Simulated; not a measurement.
# Calculated records

### Current across vacuum gaps: Mg(0001) / 3.5 Å vacuum / Mg(0001) and others

The cell holds 20 atoms: 20 Mg. Cell: a = 3.209 Å, b = 3.209 Å, c = 64.393 Å, α = 90.0°, β = 90.0°, γ = 120.0°. It derives from Mg. Regions: left lead, 10 atoms (10 Mg); right lead, 10 atoms (10 Mg). Vacuum lies along c.

| Quantity | Value |
| --- | --- |
| method | plane-wave DFT, r2SCAN, PAW files; density and current solved under bias between two reservoirs (Landauer), atoms on ideal sites |
| program | unnamed code |
| settings of one run | cutoff 500 eV, 7×7×1 k-mesh, Fermi-Dirac occupations, smearing width 0.1 eV, left face Mg(0001), right face Mg(0001), gap 3.5 A, plane to plane |
| cost | 4 runs, 21 min in all on 8 threads of Arm Neoverse V1, shared host (the runs of this entry) |
| notes | The program’s warnings: xc potential rough in thin density. On every other k-point the current at 4.5 Å differs by up to 7.4 % (at 0.5 V), a sign, though no proof, that the mesh serves. |
| I/V at 0.25 V, gap 3.5 Å | 0.5521 G0 per cell |
| I/V at 0.25 V, gap 4.5 Å | 0.1665 G0 per cell |
| I/V at 0.25 V, gap 5.5 Å | 0.03634 G0 per cell |
| I/V at 0.25 V, gap 6.5 Å | 0.006937 G0 per cell |
| decay constant β over all gaps | 1.47 Å⁻¹ |
| decay constant β between the two widest gaps | 1.66 Å⁻¹ |
| apparent barrier ħ²β²/8m from the widest gaps | 2.61 eV |

Between the two widest gaps the current (at 0.25 V) falls by a factor of 5.2 per ångström (β = 1.7 Å⁻¹), an apparent barrier of 2.6 eV. The gaps are counted from plane to plane of nuclei.

[Hosts, paths, dates, database ids (printed as entryN), source tags and the programs' standing remarks are cut or masked in the printed files.]
